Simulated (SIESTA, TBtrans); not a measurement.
# 17 atomic layers of Ge(001), Ge-terminated, between Pd(100) leads (relaxed at zero bias, lead layers held): electron transport, part 2 of 3

Which level of theory is enough for the transmission of 17 atomic layers of Ge(001), Ge-terminated, between Pd(100) leads (relaxed at zero bias, lead layers held)? The current runs along the third cell vector; the first and last atoms are layers of the leads.

SIESTA 5.4.2 and TBtrans 5.4.2; PBE, numerical atomic orbitals (DZP), PseudoDojo norm-conserving files converted to PSML; other levels are named step by step (the session's first sound run).

So far. Step 2 (Relaxation with the leads held): The path lists 6 of the run's 7 geometries; the energy of the last one is missing from the table. From the first geometry to the last the energy changes by -0.587 eV. Step 3 (The electrode): SIESTA lists orbital radii in bohr. The longest on the lead's atoms, 7.50 bohr, is 3.97 Å, so two such orbitals overlap up to 7.94 Å; the nearest atoms of layers two apart are 10.05 Å apart.

In doubt: a PseudoDojo file used here is known to give poor structures and forces, which bears on pressures, cells, forces and phonons.

### Step 4. The junction at zero bias, case PBE, DZP, periodic

This step: PBE, numerical atomic orbitals (DZP), PseudoDojo norm-conserving files converted to PSML; periodic run of the junction (SIESTA 5.4.2).

System of this step: 17 atomic layers of Ge(001), Ge-terminated, between Pd(100) leads as built, then relaxed. The cell holds 43 atoms: 26 Pd and 17 Ge. Its edges and angles: a = 3.940 Å, b = 3.940 Å, c = 50.961 Å, α = 90.0°, β = 90.0°, γ = 90.0°. Regions: left electrode layer, 8 atoms (8 Pd); scattering region, 27 atoms (10 Pd and 17 Ge); right electrode layer, 8 atoms (8 Pd). The structure's axis is c.

The junction runs as a periodic cell, and its Hamiltonian is saved for the transmission.

File DEV.fdf:

```
SystemLabel DEV
NumberOfAtoms 43
NumberOfSpecies 2
%block ChemicalSpeciesLabel
  1 46 Pd
  2 32 Ge
%endblock ChemicalSpeciesLabel
LatticeConstant 1.0 Ang
%block LatticeVectors
  3.940000 0.000000 0.000000
  0.000000 3.940000 0.000000
  0.000000 0.000000 50.961237
%endblock LatticeVectors
AtomicCoordinatesFormat Ang
%block AtomicCoordinatesAndAtomicSpecies
  0.000000 0.000000 0.985000 1
  1.970000 1.970000 0.985000 1
  1.970000 0.000000 2.955000 1
  0.000000 1.970000 2.955000 1
  0.000000 0.000000 4.925000 1
  1.970000 1.970000 4.925000 1
  1.970000 0.000000 6.895000 1
  0.000000 1.970000 6.895000 1
  0.000000 -0.000000 8.881829 1
  1.970000 1.970000 8.863488 1
  1.970000 0.000000 10.832276 1
  0.000000 1.970000 10.915145 1
  0.000000 -0.000000 12.444053 2
  1.970000 0.000000 14.133366 2
  1.970000 1.970000 15.612464 2
  -0.000000 1.970000 17.114908 2
  0.000000 -0.000000 18.579608 2
  1.970000 0.000000 20.059058 2
  1.970000 1.970000 21.531969 2
  0.000000 1.970000 23.013082 2
  -0.000000 0.000000 24.493968 2
  1.970000 0.000000 25.975061 2
  1.970000 1.970000 27.457620 2
  -0.000000 1.970000 28.932294 2
  0.000000 0.000000 30.413368 2
  1.970000 -0.000000 31.878955 2
  1.970000 1.970000 33.382077 2
  0.000000 1.970000 34.862058 2
  -0.000000 0.000000 36.549122 2
  1.970000 -0.000000 38.078367 1
  0.000000 1.970000 38.158437 1
  0.000000 0.000000 40.111428 1
  1.970000 1.970000 40.129855 1
  1.970000 -0.000000 42.101596 1
  -0.000000 1.970000 42.086547 1
  0.000000 0.000000 44.066237 1
  1.970000 1.970000 44.066237 1
  1.970000 0.000000 46.036237 1
  0.000000 1.970000 46.036237 1
  0.000000 0.000000 48.006237 1
  1.970000 1.970000 48.006237 1
  1.970000 0.000000 49.976237 1
  0.000000 1.970000 49.976237 1
%endblock AtomicCoordinatesAndAtomicSpecies
XC.Functional GGA
XC.Authors PBE
PAO.BasisSize DZP
PAO.EnergyShift 0.01 Ry
PAO.SplitNorm 0.15
Mesh.Cutoff 300 Ry
ElectronicTemperature 300 K
Spin non-polarized
MaxSCFIterations 200
SCF.MustConverge true
SCF.DM.Tolerance 0.0001
SCF.H.Tolerance 0.001 eV
SCF.Mixer.Method Pulay
SCF.Mixer.Weight 0.05
SCF.Mixer.History 10
WriteMullikenPop 1
%block kgrid.MonkhorstPack
  8 0 0 0.0
  0 8 0 0.0
  0 0 2 0.0
%endblock kgrid.MonkhorstPack
%block TS.Elecs
  Left
  Right
%endblock TS.Elecs
%block TS.Elec.Left
  HS ELEC.TSHS
  DM-init bulk
  chemical-potential Left
  semi-inf-direction -A3
  electrode-position 1
  bulk true
  Eta 0.0001 eV
  Out-of-core false
  tbt.Out-of-core false
%endblock TS.Elec.Left
%block TS.Elec.Right
  HS ELEC.TSHS
  DM-init bulk
  chemical-potential Right
  semi-inf-direction +A3
  electrode-position end -1
  bulk true
  Eta 0.0001 eV
  Out-of-core false
  tbt.Out-of-core false
%endblock TS.Elec.Right
%block TS.ChemPots
  Left
  Right
%endblock TS.ChemPots
%block TS.ChemPot.Left
  mu V/2
  contour.eq
    begin
      C-Left
      T-Left
    end
%endblock TS.ChemPot.Left
%block TS.Contour.C-Left
  part circle
  from -110.0 eV + V/2 to -10 kT + V/2
  points 40
  method g-legendre
%endblock TS.Contour.C-Left
%block TS.Contour.T-Left
  part tail
  from prev to inf
  points 10
  method g-fermi
%endblock TS.Contour.T-Left
%block TS.ChemPot.Right
  mu -V/2
  contour.eq
    begin
      C-Right
      T-Right
    end
%endblock TS.ChemPot.Right
%block TS.Contour.C-Right
  part circle
  from -110.0 eV - V/2 to -10 kT - V/2
  points 40
  method g-legendre
%endblock TS.Contour.C-Right
%block TS.Contour.T-Right
  part tail
  from prev to inf
  points 10
  method g-fermi
%endblock TS.Contour.T-Right
TS.Elecs.Neglect.Principal true
TS.Contours.Eq.Pole 2.5 eV
%block TS.Contours.nEq
  neq
%endblock TS.Contours.nEq
%block TS.Contour.nEq.neq
  part line
  from -|V|/2 - 5 kT to |V|/2 + 5 kT
  delta 0.02 eV
  method mid-rule
%endblock TS.Contour.nEq.neq
Diag.ParallelOverK true
SaveElectrostaticPotential true
DM.UseSaveDM true
SolutionMethod diagon
TS.HS.Save true
```

Run with:

```console
$ OMP_NUM_THREADS=1 mpirun -n 4 siesta DEV.fdf > periodic.scf0.out
```

The program printed:

```text
[set-up: chosen lines alone; mixer, timer, moment and ruler lines and repeats of a warning are left out throughout]
                           *  WELCOME TO SIESTA  *
reinit: Reading from file DEV.fdf
reinit: System Label: DEV
Semicore shell(s) with  8 electrons included in the valence for Pd
Semicore shell(s) with 10 electrons included in the valence for Ge
# WARNING: This information might be incomplete!
siesta: System type = bulk
initatomlists: Number of atoms, orbitals, and projectors:     43   800   774
redata: Spin configuration                          = none
redata: Mesh Cutoff                                 =   300.0000 Ry
redata: Max. number of SCF Iter                     =      200
Total number of electrons:   706.000000
siesta: k-grid: Number of k-points = 77
Attempting to read DM from file... Failed...
InitMesh: MESH = 48 x 48 x 540 = 1244160
InitMesh: Mesh cutoff (required, used) =   300.000   310.320 Ry
[...]
iscf     Eharris(eV)        E_KS(eV)     FreeEng(eV)     dDmax    Ef(eV) dHmax(eV)
   scf:    1  -135529.644356  -136632.720092  -136632.846354  0.963652 -4.747309169.384836
   scf:    2   665049.416040   123105.288392   123105.197940  2.124012 -0.140415**********
   scf:    3  -119167.489900  -136542.441165  -136542.543862  2.098286 -4.221005194.246833
   scf:    4  -137234.411227  -137056.286833  -137056.401214  0.183285 -4.518867 75.392335
   scf:    5  -137039.232040  -137070.234364  -137070.356622  0.100467 -4.541255 65.604272
   scf:    6  -137077.845406  -137089.699622  -137089.823050  0.033204 -4.542137 50.424538
   scf:    7  -137112.844648  -137104.001921  -137104.123521  0.036775 -4.529530 42.822361
   scf:    8  -137128.369977  -137117.795843  -137117.920509  0.041746 -4.516745 29.564961
   scf:    9  -137128.041442  -137124.113786  -137124.240845  0.019291 -4.514465 21.276301
   scf:   10  -137096.724831  -137123.907780  -137124.034670  0.080430 -4.508385 26.898487
   scf:   11  -137129.944625  -137128.797264  -137128.926645  0.027874 -4.535231 13.853291
   scf:   12  -137130.489101  -137129.809009  -137129.939190  0.011048 -4.571603 11.456888
   scf:   13  -137120.735977  -137127.251526  -137127.379947  0.019780 -4.619491 20.370789
   scf:   14  -137132.806812  -137131.614017  -137131.744618  0.022525 -4.631696  4.365097
   scf:   15  -137097.213456  -137121.440634  -137121.572004  0.034370 -4.772598 25.993509
   scf:   16  -137131.218281  -137131.893139  -137132.025767  0.019948 -4.673618  1.009210
   scf:   17  -137120.969657  -137128.395604  -137128.529464  0.018245 -4.739369 15.166120
   scf:   18  -137130.693689  -137131.841905  -137131.974718  0.011523 -4.668804  2.171116
   scf:   19  -137131.944176  -137131.915541  -137132.049292  0.007769 -4.677443  0.642931
   scf:   20  -137131.590010  -137131.825717  -137131.960352  0.005649 -4.687839  2.401123
   scf:   21  -137131.936667  -137131.889454  -137132.023992  0.000602 -4.684403  1.415292
   scf:   22  -137131.934251  -137131.917707  -137132.052093  0.000583 -4.681082  0.591236
   scf:   23  -137131.916896  -137131.922719  -137132.056953  0.000566 -4.675848  0.251238
   scf:   24  -137131.923175  -137131.923623  -137132.057962  0.000567 -4.676017  0.047750
   scf:   25  -137131.923691  -137131.923683  -137132.058042  0.000204 -4.675657  0.022941
   scf:   26  -137131.923506  -137131.923637  -137132.058047  0.000241 -4.675649  0.060234
   scf:   27  -137131.923695  -137131.923697  -137132.058085  0.000244 -4.675316  0.024672
   scf:   28  -137131.923565  -137131.923658  -137132.058116  0.000332 -4.674848  0.035352
   scf:   29  -137131.923620  -137131.923649  -137132.058139  0.000164 -4.674686  0.015846
   scf:   30  -137131.923648  -137131.923651  -137132.058142  0.000125 -4.674472  0.010867
   scf:   31  -137131.923642  -137131.923647  -137132.058144  0.000098 -4.674365  0.006628
   scf:   32  -137131.923637  -137131.923643  -137132.058144  0.000076 -4.674247  0.009363
   scf:   33  -137131.923641  -137131.923642  -137132.058146  0.000067 -4.674187  0.006706
   scf:   34  -137131.923640  -137131.923641  -137132.058146  0.000049 -4.674140  0.005187
   scf:   35  -137131.923625  -137131.923633  -137132.058147  0.000060 -4.674073  0.005699
   scf:   36  -137131.923628  -137131.923631  -137132.058147  0.000036 -4.674047  0.002515
   scf:   37  -137131.923609  -137131.923620  -137132.058147  0.000052 -4.674011  0.001999
   scf:   38  -137131.923614  -137131.923617  -137132.058147  0.000013 -4.673989  0.001310
   scf:   39  -137131.923615  -137131.923616  -137132.058148  0.000013 -4.673981  0.000553
SCF Convergence by DM+H criterion
max |DM_out - DM_in|         :     0.0000128445
max |H_out - H_in|      (eV) :     0.0005529748
SCF cycle converged after 39 iterations
[...]
siesta: E_KS(eV) =          -137131.9236
[...]
Max    0.377595    constrained
[...]
siesta: Final energy (eV):
siesta:  Band Struct. =  -20609.920521
siesta:       Kinetic =   63174.428090
siesta:       Hartree =  347245.670658
siesta:         Edftu =       0.000000
siesta:       Eso     =       0.000000
siesta:    Ext. field =       0.000000
siesta:         Exch. =  -23681.314249
siesta:         Corr. =   -1380.224833
siesta:     Bulk bias =       0.000000
siesta:   Exch.-corr. =  -25061.539082
siesta:  Ion-electron = -759163.688108
siesta:       Ion-ion =  236673.204826
siesta:       Ekinion =       0.000000
siesta: D3 dispersion =       0.000000
siesta:         Total = -137131.923616
siesta:         Fermi =      -4.673981
[...]
WARNING: BASIS_ENTHALPY and BASIS_HARRIS_ENTHALPY files are deprecated. They will be removed in future releases.
[...]
Job completed
Job completed
```

Wall time 45 min (4 MPI ranks of Intel Xeon Platinum 8175M at 2.50GHz (Skylake/Cascade Lake), shared host); peak memory 2 GiB.

Numbers from this step:

| Property | Result |
| --- | --- |
| free energy | -137132.0581 eV |
| Fermi energy | -4.674 eV |
| orbitals | 800 |
| lead step | 0.01172 eV |

This run is periodic; the leads' self-energies come in only at the next step. Counted from each run's Fermi level, the end layer's on-site energies lie 0.012 eV from those of the bulk electrode, a small step on average. The largest force on an atom between the electrode layers is 0.38 eV/Å.

### Step 5. T(E) at 0 V, case PBE, DZP, periodic

This step: PBE, numerical atomic orbitals (DZP), PseudoDojo norm-conserving files converted to PSML; Hamiltonian of the periodic cell between leads' self-energies (TBtrans 5.4.2).

T(E) comes from the Green function of the saved Hamiltonian with both leads attached, energy by energy.

File TBT.fdf:

```
TS.Voltage 0 eV
TBT.HS DEV.TSHS
%block TBT.k
  14 0 0 0.0
  0 14 0 0.0
  0 0 1 0.0
%endblock TBT.k
%block TBT.Contour.line
  from -1.02 eV to 1.02 eV
  delta 0.04 eV
  method mid-rule
%endblock TBT.Contour.line
TBT.T.Bulk true
TBT.DOS.Gf true
TBT.T.Eig 0
TBT.Elecs.Eta 0.0001 eV
%include DEV.fdf
```

Run with:

```console
$ OMP_NUM_THREADS=1 mpirun -n 4 tbtrans TBT.fdf > periodic.tbt0.out
```

The program printed:

```text
[set-up: chosen lines alone; mixer, timer, moment and ruler lines and repeats of a warning are left out throughout]
                           *  WELCOME TO TBtrans  *
reinit: Reading from file TBT.fdf
reinit: System Label: DEV
tbt: Number of transport k-points = 100
tbt: Electronic temperature (reference)             =  300.0000 K
tbt: No applied bias
tbt:           >> Electrodes <<
tbt: >> Left
tbt:   Chemical shift                               =    0.000000 eV
tbt:   Electronic temperature                       =  300.000000 K
tbt:   Electrode self-energy imaginary Eta          =  0.1000E-03 eV
tbt: >> Right
tbt:   Chemical shift                               =    0.000000 eV
tbt:   Electronic temperature                       =  300.000000 K
tbt:   Electrode self-energy imaginary Eta          =  0.1000E-03 eV
ts:              >> TBtrans contour <<
 Left principal cell is perfect!
 Right principal cell is perfect!
Region (27): [A]-device
  [ 9 -- 35 ]
  [ 1 -- 8 ]
  [ 9 -- 14 ]
  [ 36 -- 43 ]
  [ 29 -- 35 ]
Region (6): [TRI] device region
tbt: [memory] sum of electrode and sparse: 19.062 MB
tbt: Estimated file size of DEV.TBT.nc: 15.633 MB
[...]
Currents (ensure entire Fermi function window):
Left -> Right, V [V] / I [A]:  0.00000     V /  0.00000     A
Left -> Right, V [V] / P [W]:  0.00000     V /  0.00000     W
```

Elapsed: 16 min, on 4 MPI ranks; peak memory 0.28 GiB.

Numbers from this step:

- transmission at the Fermi level: 0.06920
- open channels of the lead: 3.163
- conductance: 0.05999 G₀
- conductance per area: 2.99e13 S/m²

One spin. Table of transmission by energy, zero at the Fermi level:

| energy (eV) | transmission |
| --- | --- |
| -1.000 | 0.230 |
| -0.920 | 0.213 |
| -0.800 | 0.218 |
| -0.720 | 0.180 |
| -0.640 | 0.206 |
| -0.600 | 0.173 |
| -0.520 | 0.112 |
| -0.440 | 0.0806 |
| -0.320 | 0.0636 |
| -0.240 | 0.0516 |
| -0.160 | 0.0465 |
| -0.040 | 0.0618 |
| 0.000 | 0.0692 |
| 0.040 | 0.0477 |
| 0.160 | 0.0545 |
| 0.200 | 0.0804 |
| 0.240 | 0.0400 |
| 0.320 | 0.0271 |
| 0.440 | 0.0351 |
| 0.520 | 0.0790 |
| 0.600 | 0.0718 |
| 0.720 | 0.101 |
| 0.800 | 0.136 |
| 0.920 | 0.165 |
| 1.000 | 0.233 |

At the mean Fermi level; k in fractions of b1, b2. Transmission by k, the first 40 of 100 rows:

| k1 | k2 | weight | t |
| --- | --- | --- | --- |
| -0.4286 | 0 | 0.0102 | 0.1359 |
| -0.3571 | 0 | 0.0102 | 0.07255 |
| -0.2857 | 0 | 0.0102 | 0.02637 |
| -0.2143 | 0 | 0.0102 | 0.02413 |
| -0.1429 | 0 | 0.0102 | 0.2584 |
| -0.07143 | 0 | 0.0102 | 0.4015 |
| 0 | 0 | 0.005102 | 1.567 |
| 0.5 | 0 | 0.005102 | 0.0865 |
| -0.4286 | 0.07143 | 0.0102 | 0.04648 |
| -0.3571 | 0.07143 | 0.0102 | 0.01754 |
| -0.2857 | 0.07143 | 0.0102 | 0.03178 |
| -0.2143 | 0.07143 | 0.0102 | 0.0451 |
| -0.1429 | 0.07143 | 0.0102 | 0.5347 |
| -0.07143 | 0.07143 | 0.0102 | 0.7329 |
| 0 | 0.07143 | 0.0102 | 0.3889 |
| 0.07143 | 0.07143 | 0.0102 | 0.7329 |
| 0.1429 | 0.07143 | 0.0102 | 0.5347 |
| 0.2143 | 0.07143 | 0.0102 | 0.0451 |
| 0.2857 | 0.07143 | 0.0102 | 0.03178 |
| 0.3571 | 0.07143 | 0.0102 | 0.01754 |
| 0.4286 | 0.07143 | 0.0102 | 0.04648 |
| 0.5 | 0.07143 | 0.0102 | 0.01986 |
| -0.4286 | 0.1429 | 0.0102 | 1.71e-4 |
| -0.3571 | 0.1429 | 0.0102 | 2.74e-5 |
| -0.2857 | 0.1429 | 0.0102 | 7.10e-4 |
| -0.2143 | 0.1429 | 0.0102 | 0.00906 |
| -0.1429 | 0.1429 | 0.0102 | 0.02176 |
| -0.07143 | 0.1429 | 0.0102 | 0.4552 |
| 0 | 0.1429 | 0.0102 | 0.2555 |
| 0.07143 | 0.1429 | 0.0102 | 0.4552 |
| 0.1429 | 0.1429 | 0.0102 | 0.02176 |
| 0.2143 | 0.1429 | 0.0102 | 0.00906 |
| 0.2857 | 0.1429 | 0.0102 | 7.10e-4 |
| 0.3571 | 0.1429 | 0.0102 | 2.74e-5 |
| 0.4286 | 0.1429 | 0.0102 | 1.71e-4 |
| 0.5 | 0.1429 | 0.0102 | 4.94e-5 |
| -0.4286 | 0.2143 | 0.0102 | 4.54e-7 |
| -0.3571 | 0.2143 | 0.0102 | 6.88e-6 |
| -0.2857 | 0.2143 | 0.0102 | 9.76e-5 |
| -0.2143 | 0.2143 | 0.0102 | 3.20e-4 |

Mulliken DOS an atom, one spin over height of the atomic layer and energy from the Fermi level.

Ten even steps from '0' (0.0 states/eV) to '9' (13.0 states/eV), each cell a mean:
```
2000000000000000000000
2000000000000000000000
2000000000000000000000
2000000000000000000000
2000000000000000000000
2000000000000000000000
2000000000000000000000
2000000000000000000000
4000000000000000000000
4000000000000000000000
4000000000000000000000
5000000000000000000001
9000000000000000000001
4000000000000000000001
7000000000000000000000
3000000000000000000000
3000000000000000000000
2000000000000000000000
2000000000000000000000
1000000000000000000000
1000000000000000000000
1000000000000000000000
```
Columns: height of the atomic layer (Å) from 8.87 to 42.1 (not evenly spaced); rows upwards: energy from the Fermi level (eV) from -1 to 1.

One spin. Table of open channels of the lead by energy, zero at the Fermi level:

| energy (eV) | open channels of the lead |
| --- | --- |
| -1.000 | 4.45 |
| -0.920 | 4.53 |
| -0.880 | 4.36 |
| -0.800 | 4.30 |
| -0.720 | 4.36 |
| -0.640 | 4.51 |
| -0.600 | 4.65 |
| -0.520 | 4.45 |
| -0.440 | 4.55 |
| -0.360 | 4.65 |
| -0.320 | 4.73 |
| -0.240 | 4.61 |
| -0.160 | 4.95 |
| -0.120 | 4.61 |
| -0.040 | 3.65 |
| 0.000 | 3.16 |
| 0.040 | 2.69 |
| 0.120 | 1.98 |
| 0.160 | 1.98 |
| 0.240 | 1.47 |
| 0.320 | 1.19 |
| 0.360 | 1.19 |
| 0.440 | 1.31 |
| 0.520 | 1.31 |
| 0.600 | 1.29 |
| 0.640 | 1.33 |
| 0.720 | 1.33 |
| 0.800 | 1.33 |
| 0.880 | 1.45 |
| 0.920 | 1.45 |
| 1.000 | 1.45 |

One spin; device region. Table of density of states, device by energy, zero at the Fermi level; read off at these points:

| energy (eV) | density of states, device (states/eV) |
| --- | --- |
| -1.000 | 12.1 |
| -0.960 | 13.4 |
| -0.880 | 11.9 |
| -0.840 | 11.1 |
| -0.800 | 15.1 |
| -0.720 | 14.1 |
| -0.680 | 14.0 |
| -0.640 | 14.5 |
| -0.560 | 17.0 |
| -0.520 | 15.8 |
| -0.440 | 16.8 |
| -0.400 | 17.5 |
| -0.360 | 22.0 |
| -0.320 | 33.1 |
| -0.280 | 23.1 |
| -0.240 | 18.8 |
| -0.200 | 21.0 |
| -0.120 | 44.4 |
| -0.080 | 26.8 |
| -0.040 | 20.0 |
| 0.000 | 15.5 |
| 0.040 | 15.4 |
| 0.080 | 17.7 |
| 0.120 | 15.8 |
| 0.200 | 17.5 |
| 0.240 | 17.3 |
| 0.280 | 11.0 |
| 0.360 | 7.93 |
| 0.400 | 7.17 |
| 0.440 | 7.09 |
| 0.520 | 7.79 |
| 0.560 | 7.99 |
| 0.640 | 7.48 |
| 0.680 | 7.38 |
| 0.720 | 7.79 |
| 0.800 | 7.37 |
| 0.840 | 7.61 |
| 0.880 | 7.06 |
| 0.960 | 7.70 |
| 1.000 | 7.83 |

The conductance is 0.0600 G0. That is a thermal mean; T at the Fermi level itself gives 0.0692 G0, and T(E) is not smooth near it. The layers next to the electrodes carry up to 22 times the density of states of their neighbours, as a mean over the energy window, which a clean join to the bulk electrodes would not give, so these densities of states aren't the junction's own. In two junctions of this kind that were run again with their own Hamiltonian in the electrode layers, the excess vanished and the conductance moved by 4 and 5 % (one of them with a smaller broadening too); single k-points can move more. By hand: With G0 = 2e²/h = 77.48 µS, G = 0.0600 × 77.48 µS = 4.65 µS, a resistance of 215 kΩ a cell. Per area that is a resistance of 0.0334 Ω µm².

### Step 6. Self-consistent junction, 0 V, case basis SZP

This step: PBE, numerical atomic orbitals (SZP), PseudoDojo norm-conserving files converted to PSML; periodic run of the junction (SIESTA 5.4.2).

Changed here: basis SZP. A smaller basis is cheaper as a rule and a larger one more complete; the conductance shows what that is worth. The electrode was run again at this level first.

DEV.fdf, as its differences from that of step 4:

```diff
@@ -61,3 +61,3 @@
 XC.Authors PBE
-PAO.BasisSize DZP
+PAO.BasisSize SZP
 PAO.EnergyShift 0.01 Ry
@@ -92,3 +92,3 @@
   Eta 0.0001 eV
-  Out-of-core false
+  Out-of-core true
   tbt.Out-of-core false
@@ -103,3 +103,3 @@
   Eta 0.0001 eV
-  Out-of-core false
+  Out-of-core true
   tbt.Out-of-core false
```

Run with:

```console
$ OMP_NUM_THREADS=1 mpirun -n 4 siesta DEV.fdf > szp.scf0.out
```

The program printed:

```text
[...]
initatomlists: Number of atoms, orbitals, and projectors:     43   576   774
siesta: k-grid: Number of k-points = 77
Attempting to read DM from file... Failed...
InitMesh: MESH = 48 x 48 x 540 = 1244160
[...]
iscf     Eharris(eV)        E_KS(eV)     FreeEng(eV)     dDmax    Ef(eV) dHmax(eV)
[...]
scf:   34  -137119.024804  -137119.024820  -137119.165444  0.000051 -4.915369  0.008634
   scf:   35  -137119.024814  -137119.024818  -137119.165445  0.000033 -4.915393  0.002046
   scf:   36  -137119.024806  -137119.024812  -137119.165445  0.000021 -4.915347  0.001424
   scf:   37  -137119.024798  -137119.024805  -137119.165445  0.000055 -4.915267  0.000846
[...]
SCF Convergence by DM+H criterion
max |DM_out - DM_in|         :     0.0000553677
max |H_out - H_in|      (eV) :     0.0008462219
SCF cycle converged after 37 iterations
siesta:         Total = -137119.024805
siesta:         Fermi =      -4.915267
Job completed
```

Elapsed: 18 min, on 4 MPI ranks; peak memory 1.7 GiB.

Numbers from this step:

| Item | Value |
| --- | --- |
| free energy | -137119.1654 eV |
| Fermi energy | -4.915 eV |
| orbitals | 576 |
| lead step | 0.01798 eV |

Counted from each run's Fermi level, the end layer's on-site energies lie 0.018 eV from those of the bulk electrode, a small step on average. The largest force on an atom between the electrode layers is 0.40 eV/Å.

[end of part 2 of 3]

[Logs are printed without paths, hosts, clocks, repeated set-up lines and the standing remarks that a program may print on its own settings, such as how far it seeks lower states.]

[Hosts, paths, dates, database ids (printed as entryN), source tags and the programs' standing remarks are cut or masked in the printed files.]

[The hand estimate by Mott's formula is printed only where it lies within 25 % of the full integral.]
